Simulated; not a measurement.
## Si2MoAs4 (MoSi2N4-type monolayer): the gap up the ladder of methods

What gap does each level of theory give for Si2MoAs4 (MoSi2N4-type monolayer), and in what time?

Main program and level: unnamed code; density functionals, hybrids and G0W0, plane waves, PAW.

## Step 1: Starting point

The cell holds 7 atoms: 1 Mo, 4 As and 2 Si. Its edges and angles: a = 3.620 Å, b = 3.620 Å, c = 43.000 Å, α = 90.0°, β = 90.0°, γ = 120.0°. Vacuum lies along c.

The structure was relaxed with PBE. The runs that relaxed it are not among those shown. The Coulomb interaction is cut off across the vacuum.

The logs state that the PAW files were generated under PBE.

## Step 2: PBE on the 6×6×1 mesh

Levels along a band path and on the mesh show where this functional puts the band edges.

This step: DFT, PBE, plane waves, PAW; PAW set soft_1.

Input file input.yaml:

```yaml
crystal:
  lattice:
    - [3.620359107, 0.0, 0.0]
    - [-1.8101795535, 3.1353229575, 0.0]
    - [0.0, 0.0, 43.0]
  atoms:
    - { symbol: Mo, position: [0.0, 0.0, 0.5] }
    - { symbol: As, position: [0.3333333333, 0.6666666667, 0.5347391276] }
    - { symbol: As, position: [0.3333333333, 0.6666666667, 0.4652608724] }
    - { symbol: Si, position: [0.3333333333, 0.6666666667, 0.5894971082] }
    - { symbol: Si, position: [0.3333333333, 0.6666666667, 0.4105028918] }
    - { symbol: As, position: [0.6666666667, 0.3333333333, 0.615340177] }
    - { symbol: As, position: [0.6666666667, 0.3333333333, 0.384659823] }
  periodic: [true, true, false]
kpoints:
  mp_grid: { grid: [6, 6, 1] }
  band_path:
    path:
      - [0, 0, 0]
      - [0.5, 0, 0]
      - [0.3333333333333, 0.3333333333333, 0]
      - [0, 0, 0]
    npoints: 10
hamiltonian:
  xc: pbe
  pseudopotentials: { kind: paw, paw: { folder: soft_1 } }
scf:
  occupations: { method: fermi_dirac, width: 0.02 }
  n_extra_bands: 6
output:
  eigenvalues: true
  forces: true
  stress: true
  write_density: true
  write_potential: true
  elf: true
  volumetric_format: npy
```

Started as:

```console
dft run input.yaml --threads 4 --pin off --max-ram 17510MiB --backend cpu --events-out ev --progress --plain --runs-dir out
```

Numbers of over 12 decimals in the logs are rounded to 6 here.

Log:

```text
scf.n_extra_bands = 6 over 41 filled bands (N_el = 82.0): the run solves 47 bands
Engine: dft, aarch64-unknown-linux-gnu
Pseudopotentials: kind: paw
Pseudopotential: Mo, paw, valence charge 14, recommended cutoff 420 eV (normal), soft_1/Mo.paw
Pseudopotential: As, paw, valence charge 15, recommended cutoff 420 eV (normal), soft_1/As.paw
Pseudopotential: Si, paw, valence charge 4, recommended cutoff 420 eV (normal), soft_1/Si.paw
Functional definition: PBE
  parameter kappa = 0.804
  parameter beta = 0.066725
  exchange = pbe_x(kappa = kappa, mu = beta*pi^2/3)
  correlation = pbe_c(beta = beta)
Crystal: 7 atoms, lattice volume = 488.093 Å³
Basis set: ecut = 420 eV, 9407 PW (Γ), exchange–correlation on 50×50×576 points (8 copies of the dense FFT grid, shifted against one another)
Bands: 47, of which v1, the nominal top of the filled ones, is band 41 counted from 1 (40 counted from 0)
Symmetry: 12 space group operations
Space group: P-6m2 (ITA 187), of the structure as read, at distance tolerance 7.9e-5 Å
k-points: 7 of 36 (time reversal used)
Non-local potential: Mo, projectors of the file, l = 0: 3, l = 1: 2, l = 2: 2, l = 3: 1
Non-local potential: As, projectors of the file, l = 0: 2, l = 1: 2, l = 2: 3, l = 3: 1
Non-local potential: Si, projectors of the file, l = 0: 2, l = 1: 2, l = 2: 1
PAW form: soft (Blöchl's): semilocal exchange-correlation on the pseudo side does not see the compensation charge
PAW one-centre angular grid: Mo, 590 points (default); XC on 64 Gauss nodes
PAW one-centre angular grid: As, 590 points (default); XC on 64 Gauss nodes
PAW one-centre angular grid: Si, 110 points (default); XC on 64 Gauss nodes
Initial density: superposition of atomic densities (neutral atoms: chi_scale 0, normalization atom)
Initial wavefunctions: pseudopotential atomic-orbital guess
Functional: x = pbe(κ = 0.804, μ = 0.219515), c = pbe(β = 0.066725)
SCF iter   1: F=—  HF=-25654.129263 eV  |F-HF|=—  |Δ(HF+E_count)|=         —  Δρ=2.94e-2  dr2=5.63e0  ethr=3.10e-3  ⟨swp⟩=12.6  Hψ=1817  notcnv=0
preconditioner: auto → Resta (q_TF=auto, 2.027 Å⁻¹)  ε∞=2.6  [insulator: Δε(μ)=0.592 eV  Ē_g=7.668 eV  σ=0.020 eV  W_gap=1.00  n_scr=56 (ndim 8)  ℏωp=9.8 eV  f_vac=0.679  D(μ)=0.00/eV (n_scr^D=0)  ε∞_Penn≈2.6  vacuum switching on, ρ_ref=4.3e-3 e/Å³]
SCF iter   2: F=—  HF=-25653.570256 eV  |F-HF|=—  |Δ(HF+E_count)|=   5.59e-1  Δρ=1.94e-2  dr2=5.50e0  ethr=3.10e-3  ⟨swp⟩=4.4  Hψ=866  notcnv=0  defer=10
preconditioner: auto → LDOS  [insulator: Δε(μ)=0.196 eV  Ē_g=7.209 eV  σ=0.020 eV  W_gap=0.98  n_scr=56 (ndim 8)  ℏωp=9.8 eV  f_vac=0.679  D(μ)=0.11/eV (n_scr^D=2)  ε∞_Penn≈2.8  β→1.0]
SCF iter   3: F=—  HF=-25653.041080 eV  |F-HF|=—  |Δ(HF+E_count)|=   5.29e-1  Δρ=7.37e-3  dr2=7.77e-1  ethr=3.10e-3  ⟨swp⟩=4.1  Hψ=662  notcnv=0  defer=8
SCF iter   4: F=—  HF=-25652.959514 eV  |F-HF|=—  |Δ(HF+E_count)|=   8.16e-2  Δρ=2.55e-3  dr2=7.82e-2  ethr=9.48e-4  ⟨swp⟩=5.1  Hψ=681  notcnv=0  defer=7
SCF iter   5: F=—  HF=-25652.957924 eV  |F-HF|=—  |Δ(HF+E_count)|=   1.59e-3  Δρ=1.44e-3  dr2=1.54e-1  ethr=9.53e-5  ⟨swp⟩=4.9  Hψ=658  notcnv=0  defer=7
SCF iter   6: F=—  HF=-25652.940895 eV  |F-HF|=—  |Δ(HF+E_count)|=   1.70e-2  Δρ=4.45e-4  dr2=9.60e-4  ethr=9.53e-5  ⟨swp⟩=4.1  Hψ=542  notcnv=0  defer=7
SCF iter   7: F=—  HF=-25652.940768 eV  |F-HF|=—  |Δ(HF+E_count)|=   1.26e-4  Δρ=2.09e-4  dr2=1.58e-4  ethr=1.17e-6  ⟨swp⟩=3.6  Hψ=696  notcnv=0  defer=7
SCF iter   8: F=—  HF=-25652.940853 eV  |F-HF|=—  |Δ(HF+E_count)|=   8.43e-5  Δρ=5.03e-5  dr2=1.02e-5  ethr=1.93e-7  ⟨swp⟩=3.1  Hψ=571  notcnv=0  defer=7
SCF iter   9: F=—  HF=-25652.940952 eV  |F-HF|=—  |Δ(HF+E_count)|=   9.98e-5  Δρ=8.91e-6  dr2=9.50e-7  ethr=1.25e-8  ⟨swp⟩=3.0  Hψ=586  notcnv=0  defer=7
SCF iter  10: F=-25652.940953 eV  HF=-25652.940953 eV  |F-HF|=3.17e-8  |Δ(HF+E_count)|=   4.01e-7  Δρ=1.96e-6  dr2=3.32e-8  ethr=1.22e-10  ⟨swp⟩=24.3  Hψ=3716  notcnv=0
SCF 1 converged in 10 iterations: F = -25652.940953 eV  dr2 = 3.32e-8
[...]
NSCF: frozen V_eff on 31 k-points
WARN: The output density's exchange-correlation potential varies sharply where the density is thin. Do not read a vacuum level from v_tot or v_xc, or from such a field of the output density. On a cell that repeats whose density bears no net charge and no dipole along the vacuum's axis use v_es (v_loc + v_h of the components); under efield.dipole_correction with no amplitude use v_es + v_field, which holds any externa [...]
SCF converged after 10 iterations
Free energy (F): -25652.940953 eV
Harris-Foulkes:  -25652.940953 eV  (|F-HF|=3.17e-8)
Internal energy: -25652.940953 eV  (E = F + TS)
E sigma→0 (E₀):  -25652.940953 eV
Entropy (-TS):   -0.000000 eV (-0.000 meV/atom)
Fermi energy:    -4.540039 eV
--- Per-component energies (eV) ---
  E_band       = -2313.414194
  E_kinetic    = 892.226394
  E_local      = -377418.559096  (includes V_loc(G=0)·N_el)
  E_nonlocal   = -1377.458320
  E_hartree    = 188406.502070
  E_xc         = -569.823703
  E_vxc        = -608.987212  (∫ρ·V_xc dr)
  E_paw        = -12289.677233  (= ΣΔE_a)
  E_vpaw       = -613.583547  (= ΣTr[D̂ρ^β])
  E_aug_tail   = 0.000093  (compensation charges beyond the density's cutoff)
  E_ewald      = 176703.848843
  E_smearing   = -0.000000  (= −TS)
  E_closure    = -0.000000  (closes the sum)
  Σ components = -25652.940953   (vs F -25652.940953, Δ=0.00e0)
--- Forces (eV/Å), atoms counted from 1 ---
  atom   1  Mo     0.00000000    -0.00000000     0.00000000
  atom   2  As     0.00000000    -0.00000000     0.00046822
  atom   3  As    -0.00000000    -0.00000000    -0.00046822
  atom   4  Si    -0.00000000    -0.00000000     0.00042928
  atom   5  Si    -0.00000000    -0.00000000    -0.00042928
  atom   6  As     0.00000000     0.00000000    -0.00477641
  atom   7  As     0.00000000     0.00000000     0.00477641
  max |Σ_I F_I| component: 9.61e-17 eV/Å
--- 2D stress c σ (N/m, compression-positive) ---
        0.001421       0.000000       0.000000
        0.000000       0.001421       0.000000
        0.000000       0.000000       0.000000
  P = ½ c Tr σ = 0.0014 N/m
--- Band table (eV; the first three rows and the last of 7) ---
  k-point 0: bands = [... 37 lower, -5.5586, -5.5174, -5.5174, -5.0331, -2.4875, -2.4836, -2.1939, -2.1939, ... 2 higher]
  k-point 1: bands = [... 37 lower, -6.1569, -6.0413, -5.7801, -5.2157, -2.9715, -2.9077, -2.1744, -2.0195, ... 2 higher]
  k-point 2: bands = [... 37 lower, -6.7220, -6.0989, -6.0356, -5.6597, -3.4615, -3.2898, -3.2276, -3.0027, ... 2 higher]
  k-point 6: bands = [... 37 lower, -6.6913, -6.6870, -6.5752, -4.8367, -4.2434, -3.8263, -2.8987, -2.4818, ... 2 higher]
```

Wall time 17 s (4 threads of Arm Neoverse V1, shared host); peak memory 1.1 GiB.

This step gave:

```
filled bands                    : 41
gap                             : 0.5934 eV
valence top at                  : K
conduction bottom at            : K
least direct gap                : 0.5934 eV
cell height                     : 43 Å
thickness between outer atoms   : 9.919 Å
ionisation potential (top face) : 4.837 eV
electron affinity (top face)    : 4.243 eV
```

Over mesh and path the gap is 0.593 eV, direct, at k = (0.333, 0.333, 0.000). The program's warnings for this run: xc potential rough in thin density.

## Step 3: PBE+SOC on the 9×9×1 mesh

This run has two-component orbitals with spin-orbit coupling.

This step: DFT, PBE with spin-orbit coupling, plane waves, PAW; PAW set soft_1.

input.yaml, as its differences from that of step 2:

```diff
@@ -15,3 +15,3 @@
 kpoints:
-  mp_grid: { grid: [6, 6, 1] }
+  mp_grid: { grid: [9, 9, 1] }
   band_path:
@@ -25,6 +25,9 @@
   xc: pbe
-  pseudopotentials: { kind: paw, paw: { folder: soft_1 } }
+  pseudopotentials: { kind: paw_fr, paw: { folder: soft_1 } }
 scf:
   occupations: { method: fermi_dirac, width: 0.02 }
-  n_extra_bands: 6
+  n_extra_bands: 12
+magnetization:
+  noncollinear: true
+  spin_orbit: true
 output:
@@ -33,5 +36 @@
   stress: true
-  write_density: true
-  write_potential: true
-  elf: true
-  volumetric_format: npy
```

Log:

```text
[...]
non-collinear run that drives no moment, with spin-orbit: no starting moment large enough to seed its density (crystal.atoms[].spin), no starting occupations that ask for one, no magnetisation constraint and no magnetic field, so the semilocal B_xc is pinned to zero
Crystal: 7 atoms, lattice volume = 488.093 Å³
Basis set: ecut = 420 eV, 9407 PW (Γ), exchange–correlation on 50×50×576 points (8 copies of the dense FFT grid, shifted against one another)
Bands: 94, of which v1, the nominal top of the filled ones, is band 82 counted from 1 (81 counted from 0)
Symmetry: 12 space group operations + 12 with time reversal
[...]
k-points: 12 of 81 (time reversal used)
Projection manifold: j_resolved (fully-relativistic pseudo-atomic orbitals)
[...]
atom   3  As    -0.00000000    -0.00000000     0.00303173
  atom   4  Si     0.00000000    -0.00000000    -0.01279856
  atom   5  Si    -0.00000000    -0.00000000     0.01279856
  atom   6  As     0.00000000     0.00000000     0.01549034
  atom   7  As     0.00000000     0.00000000    -0.01549034
  max |Σ_I F_I| component: 6.80e-17 eV/Å
--- 2D stress c σ (N/m, compression-positive) ---
       -0.136223       0.000000       0.000000
        0.000000      -0.136223       0.000000
        0.000000       0.000000       0.000000
  P = ½ c Tr σ = -0.1362 N/m
--- Band table (eV; the first three rows and the last of 12) ---
  k-point 0: bands = [... 78 lower, -5.4396, -5.4396, -5.0172, -5.0172, -2.4940, -2.4940, -2.4886, -2.4886, ... 8 higher]
  k-point 1: bands = [... 78 lower, -5.6995, -5.6995, -5.0727, -5.0727, -2.6821, -2.6821, -2.6592, -2.6592, ... 8 higher]
  k-point 2: bands = [... 78 lower, -5.9096, -5.9096, -5.4008, -5.4008, -3.1843, -3.1843, -3.0330, -3.0330, ... 8 higher]
  k-point 11: bands = [... 78 lower, -6.5842, -6.5782, -4.9324, -4.7511, -4.2525, -4.2363, -3.8891, -3.7748, ... 8 higher]
[key lines of the parts left out:]
SCF converged after 10 iterations
Magnetization: |M| = 0.0000 μB,  M = (+0.0000, +0.0000, +0.0000) μB
Free energy (F): -25654.647246 eV
Fermi energy:    -4.505481 eV
```

Wall time 3.1 min (4 threads); peak memory 3.7 GiB; 12 min of CPU time.

Numbers from this step:

```
filled bands                    : 82
gap                             : 0.4985 eV
valence top at                  : K
conduction bottom at            : K
least direct gap                : 0.4985 eV
cell height                     : 43 Å
thickness between outer atoms   : 9.919 Å
ionisation potential (top face) : 4.751 eV
electron affinity (top face)    : 4.252 eV
```

Over mesh and path the gap is 0.499 eV, direct, at k = (0.333, 0.333, 0.000). PBE+SOC against PBE: 0.499 − 0.593 = −0.094 eV. The runs also differ in mesh (6×6×1 and 9×9×1), so how much of this comes from spin-orbit coupling alone is not known.

## Step 4: r2SCAN on the 9×9×1 mesh

r2SCAN is a meta-GGA: it depends on the kinetic-energy density as well as on the density and its gradient.

This step: DFT, r2SCAN, plane waves, PAW; PAW set soft_1.

input.yaml, the sections that differ from step 3:

```yaml
kpoints:
  mp_grid: { grid: [9, 9, 1] }
  band_path:
    path: [[0.0, 0.0, 0.0], [0.5, 0.0, 0.0], [0.3333333333, 0.3333333333, 0.0]]
    npoints: 1
hamiltonian:
  xc: r2scan
  pseudopotentials: { kind: paw, paw: { folder: soft_1 } }
scf:
  occupations: { method: fixed }
  n_extra_bands: 6
# crystal, output: as in step 3
# magnetization: removed
```

Log:

```text
[...]
Crystal: 7 atoms, lattice volume = 488.093 Å³
Basis set: ecut = 500 eV, 12517 PW (Γ), exchange–correlation on 108×108×1280 points (64 copies of the dense FFT grid, shifted against one another)
Bands: 47, of which v1, the nominal top of the filled ones, is band 41 counted from 1 (40 counted from 0)
Symmetry: 12 space group operations
[...]
k-point 0: bands = [... 37 lower, -5.8556, -5.8063, -5.8063, -5.2422, -2.2791, -2.2791, -2.2448, -2.2382, ... 2 higher]
  k-point 1: bands = [... 37 lower, -6.1857, -6.0894, -6.0116, -5.3017, -2.6941, -2.6705, -2.1233, -2.0276, ... 2 higher]
  k-point 2: bands = [... 37 lower, -6.6920, -6.6165, -6.2259, -5.6267, -3.2158, -3.0173, -2.5190, -2.4394, ... 2 higher]
  k-point 11: bands = [... 37 lower, -7.0314, -7.0251, -6.8875, -5.0365, -4.3719, -3.8590, -2.8650, -2.4494, ... 2 higher]
[key lines of the parts left out:]
SCF converged after 11 iterations
Free energy (F): -25705.142376 eV
Fermi energy:    -5.036469 eV
P = ½ c Tr σ = -2.3977 N/m
```

Elapsed: 27 s, on 4 threads; peak memory 1.8 GiB.

This step gave:

```yaml
gap: 0.6646 eV
valence_top_at: K
conduction_bottom_at: K
least_direct_gap: 0.6646 eV
ionisation_potential_top_face: 5.036 eV
electron_affinity_top_face: 4.372 eV
```

Over mesh and listed points the gap is 0.665 eV, direct, at k = (0.333, 0.333, 0.000). r2SCAN against PBE: 0.665 − 0.593 = +0.072 eV. The runs also differ in mesh (6×6×1 and 9×9×1) and plane-wave cutoff (420 eV and 500 eV), so how much of this comes from the functional alone is not known. The program's warnings for this run: metallic iterate.

## Step 5: HSE06 on the 6×6×1 mesh

HSE06 mixes in a quarter of exact exchange at short range.

This step: DFT, HSE06, plane waves, PAW; PAW set soft_1.

input.yaml, as its differences from that of step 4:

```diff
@@ -15,3 +15,3 @@
 kpoints:
-  mp_grid: { grid: [9, 9, 1] }
+  mp_grid: { grid: [6, 6, 1] }
   band_path:
@@ -20,3 +20,3 @@
 hamiltonian:
-  xc: r2scan
+  xc: hse06
   pseudopotentials: { kind: paw, paw: { folder: soft_1 } }
@@ -25,5 +25,4 @@
   n_extra_bands: 6
+  convergence: { dr2_threshold: 1.0e-10 }
 output:
   eigenvalues: true
-  forces: true
-  stress: true
```

Log:

```text
[...]
davidson cushion auto → on  (no smearing: the cushion is to keep the highest requested band from converging to the state above it; pin scf.eigensolver.cushion to override)
Crystal: 7 atoms, lattice volume = 488.093 Å³
Basis set: ecut = 420 eV, 9407 PW (Γ)
Bands: 47, of which v1, the nominal top of the filled ones, is band 41 counted from 1 (40 counted from 0)
Symmetry: 12 space group operations
[...]
k-points: 7 of 36 (time reversal used)
[...]
k-point 0: bands = [... 37 lower, -6.0805, -6.0244, -6.0244, -5.4836, -2.0977, -2.0921, -1.9275, -1.9275, ... 2 higher]
  k-point 1: bands = [... 37 lower, -6.7247, -6.5893, -6.3122, -5.6922, -2.7731, -2.6915, -1.9240, -1.7007, ... 2 higher]
  k-point 2: bands = [... 37 lower, -7.3537, -6.6576, -6.6113, -6.1571, -3.3220, -3.0963, -3.0279, -2.8363, ... 2 higher]
  k-point 6: bands = [... 37 lower, -7.3291, -7.3075, -7.1778, -5.1431, -4.2960, -3.6372, -2.5798, -2.2754, ... 2 higher]
  the weakly bound empty levels are not read free of the cell's end (exact_exchange)
[key lines of the parts left out:]
Free energy (F): -25660.540228 eV
Fermi energy:    -5.143128 eV
```

Wall time 3.2 min (4 threads); peak memory 8.7 GiB.

Numbers from this step:

* gap: 0.8471 eV
* valence top at: K
* conduction bottom at: K
* least direct gap: 0.8471 eV
* ionisation potential (top face): 5.143 eV
* electron affinity (top face): 4.296 eV
* exact-exchange fraction: 0.25

Over mesh and listed points the gap is 0.847 eV, direct, at k = (0.333, 0.333, 0.000). HSE06 against PBE: 0.847 − 0.593 = +0.254 eV, with the same mesh, files and cutoff, and both edges at the same k points. The program's warnings for this run: metallic iterate.

## Step 6: PBE0 on the 6×6×1 mesh

PBE0 mixes in a quarter of exact exchange at all distances.

This step: DFT, PBE0, plane waves, PAW; PAW set soft_1.

input.yaml, as its differences from that of step 5:

```diff
@@ -20,3 +20,3 @@
 hamiltonian:
-  xc: hse06
+  xc: pbe0
   pseudopotentials: { kind: paw, paw: { folder: soft_1 } }
@@ -25,3 +25,2 @@
   n_extra_bands: 6
-  convergence: { dr2_threshold: 1.0e-10 }
 output:
```

Log:

```text
[...]
Crystal: 7 atoms, lattice volume = 488.093 Å³
Basis set: ecut = 420 eV, 9407 PW (Γ)
Bands: 47, of which v1, the nominal top of the filled ones, is band 41 counted from 1 (40 counted from 0)
Symmetry: 12 space group operations
[...]
k-points: 7 of 36 (time reversal used)
[...]
k-point 0: bands = [... 37 lower, -6.4189, -6.3596, -6.3596, -5.8314, -1.7695, -1.7631, -1.5799, -1.5799, ... 2 higher]
  k-point 1: bands = [... 37 lower, -7.0723, -6.9359, -6.6580, -6.0457, -2.4378, -2.3580, -1.5662, -1.3503, ... 2 higher]
  k-point 2: bands = [... 37 lower, -7.7193, -7.0078, -6.9757, -6.5172, -2.9790, -2.7603, -2.6935, -2.4917, ... 2 higher]
  k-point 6: bands = [... 37 lower, -7.6978, -7.6752, -7.5409, -5.4377, -4.0086, -3.3026, -2.2206, -1.9295, ... 2 higher]
  the weakly bound empty levels are not read free of the cell's end (exact_exchange)
[key lines of the parts left out:]
Free energy (F): -25660.322908 eV
Fermi energy:    -5.437684 eV
```

The job ended after 3.1 min (4 threads; peak memory 8.7 GiB).

This step gave:

- gap: 1.429 eV
- valence top at: K
- conduction bottom at: K
- least direct gap: 1.429 eV
- ionisation potential (top face): 5.438 eV
- electron affinity (top face): 4.009 eV
- exact-exchange fraction: 0.25

Over mesh and listed points the gap is 1.429 eV, direct, at k = (0.333, 0.333, 0.000). PBE0 against HSE06: 1.429 − 0.847 = +0.582 eV, with the same mesh, files and cutoff, and both edges at the same k points. The program's warnings for this run: metallic iterate.

[end of part 1 of 2]

[Paths, hosts, dates, memory and timing lines, banners, echoed tables and standing remarks are left out of the program output.]

[Logs are printed without paths, hosts, clocks, repeated set-up lines and the standing remarks that a program may print on its own settings, such as how far it seeks lower states.]

[Runs of the session that timed out or met a known fault of the program may be left out.]

[Cells called generated may have been cut or substituted from an entry of the Crystallography Open Database or the Materials Project.]

[Hosts, paths, dates, database ids (printed as entryN), source tags and the programs' standing remarks are cut or masked in the printed files.]
